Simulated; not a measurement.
# AlN/LiF: band offsets and transmission through a thin layer, part 3 of 3

Aim: the band alignment of AlN/LiF and what a thin layer of the second crystal passes. The lead is AlN rock salt(001) and the layer set into it LiF rock salt(001), on a common net of side 2.878 Å (+0.0 % and +0.0 % against typed lattice constants near PBE's). Layer spacings come from each crystal relaxed along the normal on that net, and the joins take the mean spacing. The first steps treat the bulk crystals alone.

PBE DFT, plane waves, PAW files (the session's first sound run).

So far. Step 11 (Aligning the bands): The valence offset is -5.81 eV. Inside the windows the averaged potential varies by 0.0059 eV at most, within the program's limit of 0.03 eV. By hand: the valence edge lies +6.784 eV from the mean potential in the first crystal and -0.925 eV in the second, and the means differ by +1.903 eV across the join, so the offset is (-0.925) − (+6.784) + (+1.903) = -5.806 eV. Step 13 (Relaxing the interfaces): The largest force component on a free atom ends at 0.0015 eV/Å.

The structure was built from a prototype and need not be the compound's stable phase.

## 14. T(E) with relaxed joins, stack AlN 9 / LiF 6, barrier thickness 12.2 Å

This step: PBE DFT, plane waves, PAW files; ballistic transmission by layer matching, the first crystal as both leads.

T(E) again on the relaxed positions.

Input file input.yaml:

```yaml
crystal:
  lattice:
    - [2.878, 0.0, 0.0]
    - [0.0, 2.878, 0.0]
    - [1.439, 1.439, 30.5190208182]
  atoms:
    - { symbol: "N", position: [0.00017979, 0.00017979, -0.0003597844] }
    - { symbol: Al, position: [0.4994327082, 0.4994327082, 0.0011345011] }
    - { symbol: "N", position: [0.4666530031, 0.4666530031, 0.0666939937] }
    - { symbol: Al, position: [-0.0333469969, -0.0333469969, 0.0666939937] }
    - { symbol: "N", position: [-0.0666939937, -0.0666939937, 0.1333879875] }
    - { symbol: Al, position: [0.4333060063, 0.4333060063, 0.1333879875] }
    - { symbol: "N", position: [0.3999590094, 0.3999590094, 0.2000819812] }
    - { symbol: Al, position: [-0.1000409906, -0.1000409906, 0.2000819812] }
    - { symbol: "N", position: [-0.1333879875, -0.1333879875, 0.2667759749] }
    - { symbol: Al, position: [0.3666120125, 0.3666120125, 0.2667759749] }
    - { symbol: "N", position: [0.3332650157, 0.3332650157, 0.3334699687] }
    - { symbol: Al, position: [-0.1667349843, -0.1667349843, 0.3334699687] }
    - { symbol: "N", position: [-0.2000819812, -0.2000819812, 0.4001639624] }
    - { symbol: Al, position: [0.2999180188, 0.2999180188, 0.4001639624] }
    - { symbol: "N", position: [0.2665710219, 0.2665710219, 0.4668579561] }
    - { symbol: Al, position: [-0.2334289781, -0.2334289781, 0.4668579561] }
    - { symbol: "N", position: [-0.2669557649, -0.2669557649, 0.5339117342] }
    - { symbol: Al, position: [0.2337913168, 0.2337913168, 0.5324174487] }
    - { symbol: F, position: [0.1986746695, 0.1986746695, 0.6026510435] }
    - { symbol: Li, position: [-0.3006542023, -0.3006542023, 0.6013085384] }
    - { symbol: F, position: [-0.3341321263, -0.3341321263, 0.6682647572] }
    - { symbol: Li, position: [0.1657155067, 0.1657155067, 0.6685694866] }
    - { symbol: F, position: [0.1330080793, 0.1330080793, 0.7339847324] }
    - { symbol: Li, position: [-0.366957362, -0.366957362, 0.7339154326] }
    - { symbol: F, position: [-0.3997840542, -0.3997840542, 0.7995672174] }
    - { symbol: Li, position: [0.100181387, 0.100181387, 0.7996365172] }
    - { symbol: F, position: [0.0673561514, 0.0673561514, 0.8652871926] }
    - { symbol: Li, position: [-0.4324914816, -0.4324914816, 0.8649824632] }
    - { symbol: F, position: [-0.4654506444, -0.4654506444, 0.9309009063] }
    - { symbol: Li, position: [0.0338782273, 0.0338782273, 0.9322434114] }
kpoints:
  mp_grid: { grid: [8, 8, 1] }
scf:
  occupations: { method: fixed }
  max_iter: 120
hamiltonian:
  xc: pbe
output:
  eigenvalues: true
  dos: null
  transmission:
    leads: [[8, 10]]
    kpoints: [[0.0, 0.0], [0.5, 0.5]]
    e_range: [-1.5, 6.4]
    de: 0.1
  write_potential: true
  write_density: true
  volumetric_format: npy
checkpoint:
  write: relaxed.run
  compress: false
  write_wavefunctions: false
```

Command:

```
$ dft run input.yaml --threads 4 --pin off --max-ram 10240MiB --backend cpu --events-out ev --progress --plain --runs-dir out
```

Run time: 18 s. Hardware: 4 threads of AMD EPYC 7R43, shared host; peak memory 1.1 GiB.

Numbers from this step:

```yaml
free_energy: -14411.5262 eV
gap_on_the_k_mesh: 4.383 eV
potential_step_in_the_lower_lead: 0.5 meV
```

One spin. Table of transmission, mean over the listed wavevectors by energy, zero at the highest filled level on the SCF mesh:

energy (eV), transmission, mean over the listed wavevectors and a bar:
```
  -1.5000      0.000 
  -1.3000      0.000 
  -1.0000      0.000 
  -0.8000      0.000 
  -0.5000      0.000 
  -0.3000      0.000 
   0.0000      0.000 
   0.2000      0.000 
   0.5000      0.000 
   0.7000      0.000 
   1.0000      0.000 
   1.2000      0.000 
   1.5000      0.000 
   1.7000      0.000 
   2.0000      0.000 
   2.2000      0.000 
   2.5000      0.000 
   2.7000      0.000 
   3.0000      0.000 
   3.2000      0.000 
   3.5000      0.000 
   3.7000      0.000 
   4.0000      0.000 
   4.2000      0.000 
   4.5000      0.000 
   4.7000      0.091 #####
   5.0000      0.026 ##
   5.2000      0.361 ######################
   5.5000      0.077 #####
   5.7000      0.376 #######################
   5.8000      0.499 ##############################
   6.0000      0.313 ###################
   6.2000      0.198 ############
```

At the listed wavevectors the lead's channels close after +0.00 eV and open again at +4.60 eV (grid energies). At +4.80 eV, 0.2 eV over the upper of these grid energies, the mean transmission is 0.053, and at -0.20 eV it is 6.3e-10. In the worse lead the potential repeats within 0.5 meV, which the program lets pass.

## 15. Band offsets on the relaxed joins

This step: Band offsets by the line-up of averaged potentials, PBE DFT, plane waves, PAW files.

The spacings at the joins set the interface dipole, so the alignment is repeated on the relaxed stack.

Input file align.yaml:

```yaml
offset:
  left: { bulk: { run: AlN.run }, window: [6.615, 10.686], period: 2.0354 }
  right: { bulk: { run: LiF.run }, window: [21.877, 25.943], period: 2.0334 }
  interface: { run: relaxed.run, axis: 3 }
```

Command:

```
$ dft align-bands align.yaml -- --threads 4 --pin off
```

It took 0.2 s on 4 threads.

This step gave:

```
valence-band offset                            : -4.737 eV
conduction-band offset                         : -0.3490 eV
line-up of the mean potentials                 : 2.972 eV
climb of the potential across the left window  : 1.71e-4 eV
climb of the potential across the right window : 0.03707 eV
```

The valence offset is -4.74 eV. The program warns that the averaged potential varies by up to 0.18 eV inside a window, over its limit of 0.03 eV, so these middles are not quite bulk-like. By hand: the valence edge lies +6.784 eV from the mean potential in the first crystal and -0.925 eV in the second, and the means differ by +2.972 eV across the join, so the offset is (-0.925) − (+6.784) + (+2.972) = -4.737 eV.

## 16. The same cell, other settings

This step: PBE DFT, plane waves, PAW files; ballistic transmission by layer matching, the first crystal as both leads; changed: output.transmission.kpoints = null, output.transmission.kmesh = [8, 8, 1].

System of this step: AlN (9) / LiF (1). The cell holds 20 atoms: 9 N, 9 Al, 1 F and 1 Li. Its edges and angles: a = 2.878 Å, b = 2.878 Å, c = 20.352 Å, α = 90.0°, β = 90.0°, γ = 90.0°. Regions: 0: AlN, 18 atoms (9 N and 9 Al); 1: LiF, 2 atoms (1 F and 1 Li). The structure's axis is c.

This run repeats an earlier one, its twin (the barrier run, AlN 9 / LiF 1), with two settings changed (output.transmission.kpoints, output.transmission.kmesh; files written aside). The setting was drawn as a possible misstep, on purpose. Where the input is shown as a difference, that is against the step before, not the twin.

Input file input.yaml:

```yaml
crystal:
  lattice:
    - [2.878, 0.0, 0.0]
    - [0.0, 2.878, 0.0]
    - [0.0, 0.0, 20.352268843]
  atoms:
    - { symbol: "N", position: [0.0, 0.0, 0.0] }
    - { symbol: Al, position: [0.5, 0.5, 0.0] }
    - { symbol: "N", position: [0.5, 0.5, 0.1000102445] }
    - { symbol: Al, position: [0.0, 0.0, 0.1000102445] }
    - { symbol: "N", position: [0.0, 0.0, 0.200020489] }
    - { symbol: Al, position: [0.5, 0.5, 0.200020489] }
    - { symbol: "N", position: [0.5, 0.5, 0.3000307335] }
    - { symbol: Al, position: [0.0, 0.0, 0.3000307335] }
    - { symbol: "N", position: [0.0, 0.0, 0.400040978] }
    - { symbol: Al, position: [0.5, 0.5, 0.400040978] }
    - { symbol: "N", position: [0.5, 0.5, 0.5000512225] }
    - { symbol: Al, position: [0.0, 0.0, 0.5000512225] }
    - { symbol: "N", position: [0.0, 0.0, 0.600061467] }
    - { symbol: Al, position: [0.5, 0.5, 0.600061467] }
    - { symbol: "N", position: [0.5, 0.5, 0.7000717115] }
    - { symbol: Al, position: [0.0, 0.0, 0.7000717115] }
    - { symbol: "N", position: [0.0, 0.0, 0.800081956] }
    - { symbol: Al, position: [0.5, 0.5, 0.800081956] }
    - { symbol: F, position: [0.5, 0.5, 0.900040978] }
    - { symbol: Li, position: [0.0, 0.0, 0.900040978] }
kpoints:
  mp_grid: { grid: [8, 8, 1] }
scf:
  occupations: { method: fixed }
  max_iter: 120
hamiltonian:
  xc: pbe
output:
  eigenvalues: true
  transmission: { leads: [[8, 10]], e_range: [-1.5, 6.4], de: 0.1, kmesh: [8, 8, 1] }
  write_potential: true
  write_density: true
  volumetric_format: npy
```

Command:

```
$ dft run input.yaml --threads 4 --pin off --max-ram 10240MiB --backend cpu --events-out ev --progress --plain --runs-dir out
```

Wall time 0.07 s (4 threads); peak memory 0.03 GiB.

The program refused the input before any cycle.

The program's message: “Error: YAML parse error: error: line 36 column 68: invalid length 3, expected a tuple of size 2”

The change that led to it: output.transmission.kpoints = null and output.transmission.kmesh = [8, 8, 1].

## 17. Summary of results

| Item | Value |
| --- | --- |
| valence-band offset (barrier less lead) | -5.81 eV |
| conduction-band offset (barrier less lead) | -1.42 eV |
| valence-band offset, relaxed joins | -4.74 eV |
| conduction-band offset, relaxed joins | -0.349 eV |

What this shows: On joins as laid the valence offset is -5.81 eV and the conduction offset -1.42 eV. The gaps are staggered (type II): the layer blocks holes and collects electrons. Relaxing the joins moves the cell's gap from 3.32 to 4.38 eV. The offsets join the lowest edges, whatever their valley, so carriers of one wavevector can meet a higher barrier. On relaxed joins the offsets are -4.74 and -0.35 eV, of the same type. A semilocal functional narrows gaps, and that error enters the offsets. The transmission is the mean over the listed wavevectors alone, without spin-orbit coupling.

[Logs are printed without paths, hosts, clocks, repeated set-up lines and the standing remarks that a program may print on its own settings, such as how far it seeks lower states.]

[Hosts, paths, dates, database ids (printed as entryN), source tags and the programs' standing remarks are cut or masked in the printed files.]
